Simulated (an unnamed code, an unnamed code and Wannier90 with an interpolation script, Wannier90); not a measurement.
# SnS2 (1T monolayer): quasiparticle bands by Wannier interpolation

Aim: the G0W0 bands of SnS2 (1T monolayer) along the symmetry lines, with the gap off the mesh.

Program: the unnamed code. Level of theory: PBE, Wannier functions and G0W0, plane waves, PAW. Results are calculated unless marked as measured.

## Step 1: The structure

The cell holds 3 atoms: 1 Sn and 2 S. Cell: a = 3.705 Å, b = 3.705 Å, c = 29.100 Å, α = 90.0°, β = 90.0°, γ = 120.0°. Vacuum lies along c.

Coordinates:

```cif
data_structure
_symmetry_space_group_name_H-M 'P 1'
_symmetry_Int_Tables_number 1
_cell_length_a 3.7046
_cell_length_b 3.7046
_cell_length_c 29.1000
_cell_angle_alpha 90.000
_cell_angle_beta 90.000
_cell_angle_gamma 120.000
_cell_volume 345.86
loop_
_atom_site_label
_atom_site_type_symbol
_atom_site_fract_x
_atom_site_fract_y
_atom_site_fract_z
_atom_site_occupancy
Sn1 Sn 0.00000 0.00000 0.50000 1
S2 S 0.33333 0.66667 0.55074 1
S3 S 0.66667 0.33333 0.44926 1
```

The structure was relaxed with PBE. The structure was generated from a model, not taken from a measurement. The runs that relaxed it are not among those shown. The default PAW set here is soft_2. Its files were made with PBE. The Coulomb interaction is cut off across the vacuum.

## Step 2: PBE bands

The cheap functional maps the bands first; the places of the edges decide which points the dearer methods must see.

This step: DFT, PBE, plane waves, PAW.

Input file input.yaml:

```yaml
crystal:
  lattice:
    - [3.7045656134, 0.0, 0.0]
    - [-1.8522828067, 3.2082479312, 0.0]
    - [0.0, 0.0, 29.1]
  atoms:
    - { symbol: Sn, position: [0.0, 0.0, 0.5] }
    - { symbol: S, position: [0.3333333333, 0.6666666667, 0.5507364035] }
    - { symbol: S, position: [0.6666666667, 0.3333333333, 0.4492635965] }
  periodic: [true, true, false]
kpoints:
  mp_grid: { grid: [12, 12, 1] }
  band_path:
    path:
      - [0, 0, 0]
      - [0.5, 0, 0]
      - [0.3333333333333, 0.3333333333333, 0]
      - [0, 0, 0]
    npoints: 10
hamiltonian:
  xc: pbe
scf:
  occupations: { method: fermi_dirac, width: 0.02 }
  n_extra_bands: 169
output:
  eigenvalues: true
  forces: true
  stress: true
  fatbands: true
  write_density: true
  write_potential: true
  elf: true
  volumetric_format: npy
```

Launch:

```bash
dft run input.yaml --threads 12 --pin off --max-ram 22118MiB --backend cpu --events-out ev --progress --plain --runs-dir out
```

Numbers of over 12 decimals in the logs are rounded to 6 here.

The program printed:

```text
scf.n_extra_bands = 169 over 13 filled bands (N_el = 26.0): the run solves 182 bands
Engine: dft, aarch64-unknown-linux-gnu
Pseudopotentials: kind: paw
Pseudopotential: Sn, paw, valence charge 14, recommended cutoff 420 eV (normal), Sn.paw
Pseudopotential: S, paw, valence charge 6, recommended cutoff 420 eV (normal), S.paw
Functional definition: PBE
  parameter kappa = 0.804
  parameter beta = 0.066725
  exchange = pbe_x(kappa = kappa, mu = beta*pi^2/3)
  correlation = pbe_c(beta = beta)
Crystal: 3 atoms, lattice volume = 345.858 Å³
Basis set: ecut = 420 eV, 6793 PW (Γ), exchange–correlation on 50×50×400 points (8 copies of the dense FFT grid, shifted against one another)
Bands: 182, of which v1, the nominal top of the filled ones, is band 13 counted from 1 (12 counted from 0)
Symmetry: 12 space group operations
Space group: P-3m1 (ITA 164), of the structure as read, at distance tolerance 7.0e-5 Å
k-points: 19 of 144
Non-local potential: Sn, projectors of the file, l = 0: 2, l = 1: 2, l = 2: 2, l = 3: 2
Non-local potential: S, projectors of the file, l = 0: 2, l = 1: 2, l = 2: 2
PAW form: soft (Blöchl's): semilocal exchange-correlation on the pseudo side does not see the compensation charge
PAW one-centre angular grid: Sn, 590 points (default); XC on 64 Gauss nodes
PAW one-centre angular grid: S, 110 points (default); XC on 64 Gauss nodes
Initial density: superposition of atomic densities (neutral atoms: chi_scale 0, normalization atom), corrected by the library's trained network
Initial wavefunctions: pseudopotential atomic-orbital guess
Functional: x = pbe(κ = 0.804, μ = 0.219515), c = pbe(β = 0.066725)
SCF iter   1: F=—  HF=-7829.478746 eV  |F-HF|=—  |Δ(HF+E_count)|=         —  Δρ=7.41e-4  dr2=4.90e-3  ethr=1.77e-3  ⟨swp⟩=6.3  Hψ=18720  notcnv=0  defer=2708
preconditioner: auto → none  [insulator: Δε(μ)=1.566 eV  Ē_g=37.476 eV  σ=0.020 eV  W_gap=1.00  n_scr=16 (ndim 8)  ℏωp=10.2 eV  f_vac=0.768  D(μ)=0.00/eV (n_scr^D=0)  ε∞_Penn≈1.1]
SCF iter   2: F=—  HF=-7829.477401 eV  |F-HF|=—  |Δ(HF+E_count)|=   1.35e-3  Δρ=5.19e-4  dr2=2.52e-3  ethr=1.88e-5  ⟨swp⟩=2.2  Hψ=4254  notcnv=0  defer=3100
SCF iter   3: F=—  HF=-7829.477199 eV  |F-HF|=—  |Δ(HF+E_count)|=   2.02e-4  Δρ=2.19e-4  dr2=2.57e-4  ethr=9.70e-6  ⟨swp⟩=2.7  Hψ=616  notcnv=0  defer=3100
SCF iter   4: F=—  HF=-7829.477613 eV  |F-HF|=—  |Δ(HF+E_count)|=   4.14e-4  Δρ=9.07e-5  dr2=3.31e-5  ethr=9.88e-7  ⟨swp⟩=3.6  Hψ=798  notcnv=0  defer=3100
SCF iter   5: F=—  HF=-7829.477883 eV  |F-HF|=—  |Δ(HF+E_count)|=   2.70e-4  Δρ=2.10e-5  dr2=2.41e-6  ethr=1.27e-7  ⟨swp⟩=2.8  Hψ=819  notcnv=0  defer=3100
SCF iter   6: F=-7829.477903 eV  HF=-7829.477903 eV  |F-HF|=6.44e-8  |Δ(HF+E_count)|=   2.06e-5  Δρ=2.66e-6  dr2=2.51e-8  ethr=3.85e-10  ⟨swp⟩=35.7  Hψ=53394  notcnv=0
SCF 1 converged in 6 iterations: F = -7829.477903 eV  dr2 = 2.51e-8
[...]
NSCF: frozen V_eff on 31 k-points
SCF converged after 6 iterations
Free energy (F): -7829.477903 eV
Harris-Foulkes:  -7829.477903 eV  (|F-HF|=6.44e-8)
Internal energy: -7829.477903 eV  (E = F + TS)
E sigma→0 (E₀):  -7829.477903 eV
Fermi energy:    -6.038555 eV
--- Per-component energies (eV) ---
  E_band       = -458.851387
  E_kinetic    = 399.056037
  E_local      = -31890.975823  (includes V_loc(G=0)·N_el)
  E_nonlocal   = 26.835667
  E_hartree    = 15824.399525
  E_xc         = -574.006426
  E_vxc        = -267.771573  (∫ρ·V_xc dr)
  E_paw        = -5343.128168  (= ΣΔE_a)
  E_vpaw       = -374.811855  (= ΣTr[D̂ρ^β])
  E_aug_tail   = 0.000003  (compensation charges beyond the density's cutoff)
  E_ewald      = 13728.341282
  E_smearing   = -0.000000  (= −TS)
  E_closure    = 0.000000  (closes the sum)
  Σ components = -7829.477903   (vs F -7829.477903, Δ=0.00e0)
--- Forces (eV/Å), atoms counted from 1 ---
  atom   1  Sn    -0.00000000     0.00000000     0.00000000
  atom   2  S      0.00000000     0.00000000     0.00906342
  atom   3  S      0.00000000    -0.00000000    -0.00906342
  max |Σ_I F_I| component: 5.26e-31 eV/Å
--- 2D stress c σ (N/m, compression-positive) ---
       -0.061917       0.000000       0.000000
        0.000000      -0.061917       0.000000
        0.000000       0.000000       0.000000
  P = ½ c Tr σ = -0.0619 N/m
--- Band table (eV; the first three rows and the last of 19) ---
  k-point 0: bands = [... 9 lower, -7.3083, -7.3083, -6.9399, -6.9399, -4.5277, -3.0480, -1.4395 (-1.4395°), -1.4395 (-1.4395°), ... 165 higher]
  k-point 1: bands = [... 9 lower, -7.5331, -7.5236, -7.2152, -6.8650, -4.2301, -2.6588, -1.5686 (-1.5686°), -1.2725 (-1.2725°), ... 165 higher]
  k-point 2: bands = [... 9 lower, -7.9438, -7.8557, -7.4436, -6.8372, -3.9861, -2.2054, -1.2229 (-1.2229°), -0.8719 (-0.8719°), ... 165 higher]
  k-point 18: bands = [... 9 lower, -10.2503, -9.8303, -7.3902, -7.3902, -4.1698, -0.6337, -0.6337, 0.6319, ... 165 higher]
  ° read free of the cell's end (the report's vacuum.weakly_bound_levels)
```

Run time: 21 s. Hardware: 12 threads of Arm Neoverse V2, shared host; peak memory 3.2 GiB.

This step gave:

| Property | Result |
| --- | --- |
| filled bands | 13 |
| gap | 1.576 eV |
| valence top at | k = (0.150, 0.000, 0.000) |
| conduction bottom at | M |
| least direct gap | 1.808 eV |

The gap is indirect, with the least direct gap 0.23 eV higher.

Electrostatic potential energy in the ca plane at fractional y = 0.000, with atoms of Sn within 0.2 Å of it. With pseudopotentials it is smooth inside the atoms' cores, unlike the true potential.

Ten even steps from '0' (-21 eV) to '9' (0 eV), each cell a mean:
```
99999999999999999998730897037899999999999999
99999999999999999998750020057899999999999999
99999999999999999998775212578899999999999999
99999999999999999987777666777789999999999999
99999999999999999987677888766789999999999999
99999999999999999987677777776789999999999999
99999999999999999988776545677899999999999999
99999999999999999998862000268899999999999999
99999999999999999998740474047899999999999999
99999999999999999998721999127899999999999999
```
Columns run along c (16.0 Å, from fractional 0.20 to 0.75 of the cell; values clipped at the 3rd and 97th percentile), rows up along a (3.7 Å). Atoms in or near the plane, at fractional coordinates: Sn at (0.50, 0.00).

ELF in the ca plane at fractional y = 0.000, with atoms of Sn within 0.2 Å of it. It is the smooth field of the valence electrons, not physical close to the nuclei.

Ten even steps from '0' (0.00) to '9' (0.75), each cell a mean:
```
00000000000000000000233000332000000000000000
00000000000000000012333222333210000000000000
00000000000000001356664333466653100000000000
00000000000000014689986323689986410000000000
00000000000000125899986313699998520000000000
00000000000000025799986323689997520000000000
00000000000000012567875323578765210000000000
00000000000000000124443333344421000000000000
00000000000000000001233101332100000000000000
00000000000000000000232000231000000000000000
```
Columns run along c (16.0 Å, from fractional 0.20 to 0.75 of the cell), rows up along a (3.7 Å). Atoms in or near the plane, at fractional coordinates: Sn at (0.50, 0.00).

## Step 3: Overlaps and projections on 24×24×1

This step: overlaps and projections of PBE states for Wannier90, plane waves, PAW.

input.yaml, the sections that differ from step 2:

```yaml
kpoints:
  mp_grid: { grid: [12, 12, 1] }
scf:
  occupations: { method: fixed }
  n_extra_bands: 169
output:
  wannier:
    kmesh: [24, 24, 1]
    projections: [{ species: S, l: p, shell: 3 }, { species: Sn, l: p, shell: 5 }]
    minimise: false
    seedname: w
    disentanglement: { window: [-11.13, 1.63], frozen_window: [-11.13, -2.26] }
# crystal, hamiltonian: as in step 2
```

The program printed:

```text
[...]
Crystal: 3 atoms, lattice volume = 345.858 Å³
Basis set: ecut = 420 eV, 6793 PW (Γ)
Bands: 182, of which v1, the nominal top of the filled ones, is band 13 counted from 1 (12 counted from 0)
Symmetry: 12 space group operations
[...]
k-points: 19 of 144
[...]
k-point 1: bands = [... 9 lower, -7.5330, -7.5236, -7.2152, -6.8649, -4.2300, -2.6588, -1.5684 (-1.5684°), -1.2725 (-1.2725°), ... 165 higher]
  k-point 2: bands = [... 9 lower, -7.9438, -7.8557, -7.4435, -6.8372, -3.9861, -2.2053, -1.2226 (-1.2226°), -0.8719 (-0.8719°), ... 165 higher]
  k-point 18: bands = [... 9 lower, -10.2502, -9.8302, -7.3902, -7.3902, -4.1698, -0.6336, -0.6336, 0.6319, ... 165 higher]
  ° read free of the cell's end (the report's vacuum.weakly_bound_levels)
[key lines of the parts left out:]
SCF converged after 6 iterations
Free energy (F): -7829.477931 eV
Fermi energy:    -6.837166 eV
```

Wall time 98 s (12 threads); peak memory 12 GiB; 19 min of CPU time.

(Continued in part 2 of 3.)

[Paths, hosts, dates, memory and timing lines, banners, echoed tables and standing remarks are left out of the program output.]

[Logs are printed without paths, hosts, clocks, repeated set-up lines and the standing remarks that a program may print on its own settings, such as how far it seeks lower states.]

[Runs of the session that timed out or met a known fault of the program may be left out.]

[Hosts, paths, dates, database ids (printed as entryN), source tags and the programs' standing remarks are cut or masked in the printed files.]
